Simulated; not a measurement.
# Barriers and T(E) in SiC/GaN/TiC, part 4 of 5

Is SiC/GaN/TiC a contact for electrons or for holes? The semiconductor is SiC zinc blende(111), undoped, with its far face capped by hydrogen, and the metal is TiC rock salt(111), with GaN zinc blende(111) between them (whole bilayers). After relaxation the nearest pair at the metal is Ti–Ga at 3.01 Å, at a slant. The common net has a side of 3.097 Å, which strains the semiconductor by +0.0 %, the layer between by -3.7 % and the metal by +1.1 %, against typed lattice constants near PBE's. The first steps treat the bulk crystals alone.

PBE DFT, plane waves, PAW files (the session's first sound run).

So far, transmission at the Fermi level (a spin, zone mean): step 5 (T(E) from the semiconductor into the metal, atomic planes …) 0.00165. Also channels of the lower lead: step 5 0.0278.

### 6. The contact's transmission, atomic planes in the barrier 6, gap between the electrodes 10.42 Å

Level of this step: PBE DFT, plane waves, PAW files; ballistic transmission by layer matching between semi-infinite leads.

System of this step: SiC/GaN/TiC. The cell holds 35 atoms: 14 C, 7 Si, 3 N, 3 Ga, 7 Ti and 1 H. Its edges and angles: a = 3.097 Å, b = 3.097 Å, c = 57.311 Å, α = 90.0°, β = 90.0°, γ = 120.0°. Regions: left electrode, 14 atoms (7 C and 7 Si); barrier, 6 atoms (3 N and 3 Ga); right electrode, 14 atoms (7 Ti and 7 C). Vacuum lies along c.

A thicker layer between them.

Input file input.yaml:

```yaml
crystal:
  lattice:
    - [3.097, 0.0, 0.0]
    - [-1.5485, 2.6820806755, 0.0]
    - [0.0, 0.0, 57.3109667372]
  atoms:
    - { symbol: C, position: [0.66666667, 0.33333333, 0.1413342064] }
    - { symbol: Si, position: [0.0, 0.0, 0.1523636719] }
    - { symbol: C, position: [0.0, 0.0, 0.1854561707] }
    - { symbol: Si, position: [0.33333333, 0.66666667, 0.1964856363] }
    - { symbol: C, position: [0.33333333, 0.66666667, 0.2295781351] }
    - { symbol: Si, position: [0.66666667, 0.33333333, 0.2406076006] }
    - { symbol: C, position: [0.66666667, 0.33333333, 0.2737000994] }
    - { symbol: Si, position: [0.0, 0.0, 0.284729565] }
    - { symbol: C, position: [0.0, 0.0, 0.3178220637] }
    - { symbol: Si, position: [0.33333333, 0.66666667, 0.3288515293] }
    - { symbol: C, position: [0.33333333, 0.66666667, 0.3619440281] }
    - { symbol: Si, position: [0.66666667, 0.33333333, 0.3729734937] }
    - { symbol: C, position: [0.66666667, 0.33333333, 0.4062641352] }
    - { symbol: Si, position: [0.0, 0.0, 0.4167904003] }
    - { symbol: "N", position: [0.0, 0.0, 0.4478606727] }
    - { symbol: Ga, position: [0.33333333, 0.66666667, 0.4616316307] }
    - { symbol: "N", position: [0.33333333, 0.66666667, 0.4946995945] }
    - { symbol: Ga, position: [0.66666667, 0.33333333, 0.5083914924] }
    - { symbol: "N", position: [0.66666667, 0.33333333, 0.5415739389] }
    - { symbol: Ga, position: [0.0, 0.0, 0.5563435189] }
    - { symbol: Ti, position: [0.33333333, 0.66666667, 0.5986155761] }
    - { symbol: C, position: [0.66666667, 0.33333333, 0.6169046557] }
    - { symbol: Ti, position: [0.0, 0.0, 0.6392744055] }
    - { symbol: C, position: [0.33333333, 0.66666667, 0.6609639439] }
    - { symbol: Ti, position: [0.66666667, 0.33333333, 0.6826534823] }
    - { symbol: C, position: [0.0, 0.0, 0.7043430207] }
    - { symbol: Ti, position: [0.33333333, 0.66666667, 0.7260325591] }
    - { symbol: C, position: [0.66666667, 0.33333333, 0.7477220975] }
    - { symbol: Ti, position: [0.0, 0.0, 0.7694116359] }
    - { symbol: C, position: [0.33333333, 0.66666667, 0.7911011742] }
    - { symbol: Ti, position: [0.66666667, 0.33333333, 0.8127907126] }
    - { symbol: C, position: [0.0, 0.0, 0.834480251] }
    - { symbol: Ti, position: [0.33333333, 0.66666667, 0.8561697894] }
    - { symbol: C, position: [0.66666667, 0.33333333, 0.8778593278] }
    - { symbol: H, position: [0.66666667, 0.33333333, 0.1221406722] }
kpoints:
  mp_grid: { grid: [12, 12, 1] }
scf:
  occupations: { method: fermi_dirac, width: 0.1 }
  max_iter: 150
hamiltonian:
  xc: pbe
efield:
  axis: 3
  dipole_correction: true
output:
  transmission:
    kmesh: [18, 18]
    e_range: [-2.5, 2.5]
    de: 0.05
    leads: [[5, 7], [27, 29]]
  dos: { projected: true, e_range: [-6, 5], de: 0.05 }
  write_potential: true
  write_density: true
  volumetric_format: npy
```

Started as:

```sh
dft run input.yaml --threads 4 --pin off --max-ram 16384MiB --backend cpu --events-out ev --progress --plain --runs-dir out
```

Numbers of over 12 decimals in the logs are rounded to 6 here.

Output:

```text
[...]
Crystal: 35 atoms, lattice volume = 476.048 Å³
Basis set: ecut = 420 eV, 9263 PW (Γ)
Bands: 147, of which v1, the nominal top of the filled ones, is band 112 counted from 1 (111 counted from 0)
Symmetry: 6 space group operations
[...]
k-points: 19 of 144 (time reversal used)
[...]
SCF iter   1: F=—  HF=-37991.092218 eV  |F-HF|=—  |Δ(HF+E_count)|=         —  Δρ=9.55e-3  dr2=2.93e1  ethr=1.77e-3  p=-0.134 e·Å  D=-5.08e-2 V/Å  ΔV_dip=2.91 eV  dr2_dipole=1.92e1  V_vac-E_F(+/−)=6.59/3.68 eV  ⟨swp⟩=8.3  Hψ=14059  notcnv=0  defer=89
[...]
SCF iter  15: F=-37990.766405 eV  HF=-37990.766405 eV  |F-HF|=7.39e-8  |Δ(HF+E_count)|=   7.02e-8  Δρ=2.41e-6  dr2=7.93e-8  ethr=4.48e-11  p=-0.182 e·Å  D=-6.92e-2 V/Å  ΔV_dip=3.96 eV  dr2_dipole=1.11e-8  V_vac-E_F(+/−)=6.70/2.74 eV  ⟨swp⟩=14.8  Hψ=13126  notcnv=0
[...]
SCF 1 converged in 15 iterations: F = -37990.766405 eV  dr2 = 7.93e-8
[...]
transmission: 167 of 1665 steps passed
transmission: 335 of 1665 steps passed
[...]
transmission: 1665 of 1665 steps passed
[...]
SCF converged after 15 iterations
Free energy (F): -37990.766405 eV
[...]
Internal energy: -37990.559161 eV  (E = F + TS)
E sigma→0 (E₀):  -37990.662783 eV
Entropy (-TS):   -0.207245 eV (-5.921 meV/atom)
Fermi energy:    8.343495 eV
Dipole field:    D = -0.069075 V/Å  (p = -0.181722 e·Å, saw-weighted, corrected)
Work function:   Φ+ = 6.6983 eV   Φ− = 2.7401 eV
[...]
--- Band table (eV; the first three rows and the last of 19) ---
  k-point 0: bands = [... 108 lower, 8.3118, 8.8625, 8.8864, 8.8864, 9.2759, 9.2759, 9.5195, 9.5574, ... 31 higher]
  k-point 1: bands = [... 108 lower, 8.1560, 8.3355, 8.7790, 8.8223, 9.0418, 9.0511, 9.2388, 9.5185, ... 31 higher]
  k-point 2: bands = [... 108 lower, 7.7295, 7.8025, 8.3155, 8.5652, 8.7611, 9.0306, 9.2828, 9.3025, ... 31 higher]
  k-point 18: bands = [... 108 lower, 6.3409, 6.9917, 7.6130, 8.1294, 8.6043, 9.5938, 10.1306, 10.4649, ... 31 higher]
--- Transmission ---
  basis      : 73 plane waves across, 45 finite elements along
  points     : 37, standing for a mesh of 18 x 18
[...]
channels       : 2.777778e-2 a spin
[...]
slowest decay  : 0.0651 /Å at (0.4444, 0.0556)
[...]
channels       : 4.351852e-1 a spin
[...]
slowest decay  : 0.0682 /Å at (0.5000, 0.0000)
  junction   : crystal 0 to crystal 1, 16.95 to 41.52 Å
    transmission   : 6.934754e-5 a spin
[...]
```

The job ended after 2.5 min (4 threads of Arm Neoverse V2, shared host; peak memory 2.7 GiB; 9.7 min of CPU time).

Numbers from this step:

```
free energy                                         : -37990.7664 eV
Fermi energy                                        : 8.343 eV
transmission at the Fermi level (a spin, zone mean) : 6.93e-5
potential step in the lower lead                    : 120.8 meV
potential step in the upper lead                    : 42 meV
```

One spin. Transmission, zone mean against energy, zero at the Fermi level:

energy (eV), transmission, zone mean and a bar:
```
    -2.50      0.011 ###
    -2.40      0.023 ######
    -2.35      0.007 ##
    -2.25      0.032 #########
    -2.10      0.003 #
    -1.95      0.008 ##
    -1.80      0.009 ###
    -1.70      0.004 #
    -1.55      0.000 
    -1.40      0.000 
    -1.30      0.000 
    -1.15      0.000 
    -1.00      0.000 
    -0.90      0.000 
    -0.75      0.000 
    -0.60      0.000 
    -0.45      0.000 
    -0.35      0.000 
    -0.20      0.000 
    -0.05      0.000 
     0.00      0.000 
     0.05      0.000 
     0.20      0.001 
     0.35      0.004 #
     0.45      0.008 ##
     0.60      0.034 #########
     0.75      0.104 #############################
     0.90      0.034 ##########
     1.00      0.021 ######
     1.15      0.012 ###
     1.30      0.009 ##
     1.40      0.007 ##
     1.55      0.007 ##
     1.70      0.008 ##
     1.80      0.012 ###
     1.95      0.025 #######
     2.10      0.030 ########
     2.25      0.074 #####################
     2.35      0.079 ######################
     2.50      0.107 ##############################
```

One spin. Table of open channels, zone mean by energy, zero at the Fermi level:

```tsv
energy (eV)	lower lead	upper lead
-2.400	0.769	2.10
-2.200	0.620	2.06
-2.000	0.435	1.90
-1.800	0.287	1.73
-1.600	0.0648	1.53
-1.400	0	1.31
-1.200	0	1.17
-1.000	0	0.981
-0.800	0	0.889
-0.600	0	0.685
-0.400	0	0.537
-0.200	0	0.333
0.000	0.0278	0.435
0.200	0.0648	0.444
0.400	0.120	0.574
0.600	0.176	0.648
0.800	0.213	0.861
1.000	0.306	0.910
1.200	0.343	1.11
1.400	0.361	1.15
1.600	0.472	1.15
1.800	0.565	1.34
2.000	0.602	1.38
2.200	0.639	1.64
2.400	0.843	1.65
```

Transmission over k1 and k2. At 0.0000 eV from the Fermi level.

Ten even steps from '0' (0.00 × 1e-3) to '9' (3.75 × 1e-3):
```
090000000900000000
000000000000000000
000000000000000000
000000000000000000
000000000000000000
000000000000000000
000000000000000000
000000000000000000
090000000000000009
000000000000000000
000000000000000000
000000000000000000
000000000000000000
000000000000000000
000000000000000000
000000000000000000
000000000900000009
000000000000000000
```
Columns: k1 (b1) from -0.5 to 0.444; rows upwards: k2 (b2) from -0.5 to 0.444.

Projected DOS an atom over height of the atomic layer and energy from the Fermi level. Layers: H C Si C Si C Si C Si C Si C Si C Si N Ga N Ga N Ga Ti C Ti C Ti C Ti C Ti C Ti C Ti C; projections on atoms miss part of the total, and the computed bands can run out at the top of the range; a column is the mean of 3 neighbouring layers, the last of those left over.

Ten even steps from '_' (0.00 states/eV) to '@' (2.18 states/eV), each cell a mean:
```
______________..________
..............::........
..............++**@@**@@
............__==--++::--
________....__**==##++++
__________..__++::==::::
______________--::--..::
______________::..::....
______________==__..__..
______________..____..++
______________..______--
________________....__==
____________--::......--
____________....----::--
__......____..::++++++--
..::..::__....**++++++--
..::..::..::..--::::--..
..::::::::--::::::::--__
..::::::::--..::::::::__
..::::::::--..........__
..::..::..--..__________
............____________
```
Columns: height of the atomic layer (Å) from 7.94 to 49.7 (not evenly spaced); rows upwards: energy from the Fermi level (eV) from -6 to 5.

The semiconductor's channels close between -1.55 and -0.15 eV. In the worse lead the potential repeats within 121 meV, which the program flags as too much for a lead, so a field runs through the lead, as a polar stacking gives, or the lead is short. At one or more of this run's solves the program warned of density in the dipole ramp over its bound, where dipole, forces and levels can be off.

### 7. The contact's transmission, atomic planes in the barrier 8, gap between the electrodes 13.11 Å

System of this step: SiC/GaN/TiC. The cell holds 37 atoms: 14 C, 7 Si, 4 N, 4 Ga, 7 Ti and 1 H. Cell: a = 3.097 Å, b = 3.097 Å, c = 59.997 Å, α = 90.0°, β = 90.0°, γ = 120.0°. Regions: left electrode, 14 atoms (7 C and 7 Si); barrier, 8 atoms (4 N and 4 Ga); right electrode, 14 atoms (7 Ti and 7 C). Vacuum lies along c.

A thicker layer between them.

Input file input.yaml:

```yaml
crystal:
  lattice:
    - [3.097, 0.0, 0.0]
    - [-1.5485, 2.6820806755, 0.0]
    - [0.0, 0.0, 59.9973807323]
  atoms:
    - { symbol: C, position: [0.66666667, 0.33333333, 0.1350058936] }
    - { symbol: Si, position: [0.0, 0.0, 0.1455415091] }
    - { symbol: C, position: [0.0, 0.0, 0.177152274] }
    - { symbol: Si, position: [0.33333333, 0.66666667, 0.1876878895] }
    - { symbol: C, position: [0.33333333, 0.66666667, 0.2192986544] }
    - { symbol: Si, position: [0.66666667, 0.33333333, 0.2298342699] }
    - { symbol: C, position: [0.66666667, 0.33333333, 0.2614450348] }
    - { symbol: Si, position: [0.0, 0.0, 0.2719806503] }
    - { symbol: C, position: [0.0, 0.0, 0.3035914152] }
    - { symbol: Si, position: [0.33333333, 0.66666667, 0.3141270307] }
    - { symbol: C, position: [0.33333333, 0.66666667, 0.3457377956] }
    - { symbol: Si, position: [0.66666667, 0.33333333, 0.3562734111] }
    - { symbol: C, position: [0.66666667, 0.33333333, 0.3880734468] }
    - { symbol: Si, position: [0.0, 0.0, 0.3981283929] }
    - { symbol: "N", position: [0.0, 0.0, 0.4278074777] }
    - { symbol: Ga, position: [0.33333333, 0.66666667, 0.4409618338] }
    - { symbol: "N", position: [0.33333333, 0.66666667, 0.4725491623] }
    - { symbol: Ga, position: [0.66666667, 0.33333333, 0.4856279984] }
    - { symbol: "N", position: [0.66666667, 0.33333333, 0.5173246835] }
    - { symbol: Ga, position: [0.0, 0.0, 0.5304035196] }
    - { symbol: "N", position: [0.0, 0.0, 0.5621002047] }
    - { symbol: Ga, position: [0.33333333, 0.66666667, 0.5762084691] }
    - { symbol: Ti, position: [0.66666667, 0.33333333, 0.6165877729] }
    - { symbol: C, position: [0.0, 0.0, 0.6340579495] }
    - { symbol: Ti, position: [0.33333333, 0.66666667, 0.655426082] }
    - { symbol: C, position: [0.66666667, 0.33333333, 0.67614446] }
    - { symbol: Ti, position: [0.0, 0.0, 0.696862838] }
    - { symbol: C, position: [0.33333333, 0.66666667, 0.717581216] }
    - { symbol: Ti, position: [0.66666667, 0.33333333, 0.738299594] }
    - { symbol: C, position: [0.0, 0.0, 0.759017972] }
    - { symbol: Ti, position: [0.33333333, 0.66666667, 0.77973635] }
    - { symbol: C, position: [0.66666667, 0.33333333, 0.8004547281] }
    - { symbol: Ti, position: [0.0, 0.0, 0.8211731061] }
    - { symbol: C, position: [0.33333333, 0.66666667, 0.8418914841] }
    - { symbol: Ti, position: [0.66666667, 0.33333333, 0.8626098621] }
    - { symbol: C, position: [0.0, 0.0, 0.8833282401] }
    - { symbol: H, position: [0.66666667, 0.33333333, 0.1166717599] }
kpoints:
  mp_grid: { grid: [12, 12, 1] }
scf:
  occupations: { method: fermi_dirac, width: 0.1 }
  max_iter: 150
hamiltonian:
  xc: pbe
efield:
  axis: 3
  dipole_correction: true
output:
  transmission:
    kmesh: [18, 18]
    e_range: [-2.5, 2.5]
    de: 0.05
    leads: [[5, 7], [29, 31]]
  dos: { projected: true, e_range: [-6, 5], de: 0.05 }
  write_potential: true
  write_density: true
  volumetric_format: npy
```

Output:

```text
[...]
Crystal: 37 atoms, lattice volume = 498.362 Å³
Basis set: ecut = 420 eV, 9681 PW (Γ)
Bands: 158, of which v1, the nominal top of the filled ones, is band 121 counted from 1 (120 counted from 0)
Symmetry: 6 space group operations
[...]
k-points: 19 of 144 (time reversal used)
[...]
points     : 37, standing for a mesh of 18 x 18
[...]
channels       : 2.777778e-2 a spin
[...]
slowest decay  : 0.0631 /Å at (0.4444, 0.0556)
[...]
channels       : 4.351852e-1 a spin
[...]
slowest decay  : 0.0677 /Å at (0.5000, 0.0000)
  junction   : crystal 0 to crystal 1, 16.95 to 44.20 Å
    transmission   : 9.522568e-6 a spin
[...]
[key lines of the parts left out:]
SCF converged after 16 iterations
Free energy (F): -42158.517943 eV
Fermi energy:    8.516480 eV
Dipole field:    D = -0.066147 V/Å  (p = -0.182176 e·Å, saw-weighted, corrected)
Work function:   Φ+ = 6.7013 eV   Φ− = 2.7333 eV
```

Wall time 3 min (4 threads); peak memory 2.9 GiB.

The semiconductor's channels close between -1.55 and -0.15 eV. In the worse lead the potential repeats within 128 meV, which the program flags as too much for a lead, so a field runs through the lead, as a polar stacking gives, or the lead is short. At one or more of this run's solves the program warned of density in the dipole ramp over its bound, where dipole, forces and levels can be off.

### 8. The series together

Times are for 4 threads of Arm Neoverse V2, shared host. The runs compared:

```tsv
no.	gap between the electrodes (Å)	potential step in the lower lead (meV)	time	memory (GiB)
1	7.73	90.3	2.4 min	2.4
2	10.42	120.8	2.5 min	2.7
3	13.11	128.3	3 min	2.9
```

The runs together. Table of transmission, zone mean by energy, zero at the Fermi level:

```tsv
energy (eV)	7.73	10.42	13.11
-2.50	0.0260	0.0111	0.00279
-2.35	0.0241	0.00744	0.00826
-2.25	0.0543	0.0317	0.0177
-2.10	0.0283	0.00337	0.00151
-1.95	0.0247	0.00803	6.2e-4
-1.80	0.0539	0.00896	6.3e-4
-1.70	0.0210	0.00417	0.00139
-1.55	0.00526	4.0e-4	1.8e-4
-1.40	0	0	0
-1.30	0	0	0
-1.15	0	0	0
-1.00	0	0	0
-0.90	0	0	0
-0.75	0	0	0
-0.60	0	0	0
-0.45	0	0	0
-0.35	0	0	0
-0.20	0	0	0
-0.05	0	0	0
0.00	0.00165	6.9e-5	9.5e-6
0.05	0.00188	1.9e-4	3.1e-5
0.20	0.00651	9.2e-4	1.6e-4
0.35	0.0296	0.00359	6.2e-4
0.45	0.0436	0.00757	0.00141
0.60	0.108	0.0339	0.00645
0.70	0.143	0.0842	0.0218
0.75	0.130	0.104	0.0346
0.90	0.0762	0.0342	0.0183
1.00	0.0573	0.0212	0.00971
1.15	0.0317	0.0115	0.00569
1.30	0.0221	0.00851	0.00476
1.40	0.0178	0.00743	0.00472
1.55	0.0151	0.00679	0.00548
1.70	0.0190	0.00813	0.00822
1.80	0.0249	0.0118	0.0116
1.95	0.0464	0.0250	0.0193
2.00	0.0546	0.0297	0.0277
2.10	0.0601	0.0299	0.0283
2.25	0.0960	0.0743	0.0512
2.30	0.114	0.0809	0.0812
2.35	0.104	0.0787	0.0564
2.50	0.0899	0.107	0.0556
```

[end of part 4 of 5]

[Logs are printed without paths, hosts, clocks, repeated set-up lines and the standing remarks that a program may print on its own settings, such as how far it seeks lower states.]

[Hosts, paths, dates, database ids (printed as entryN), source tags and the programs' standing remarks are cut or masked in the printed files.]
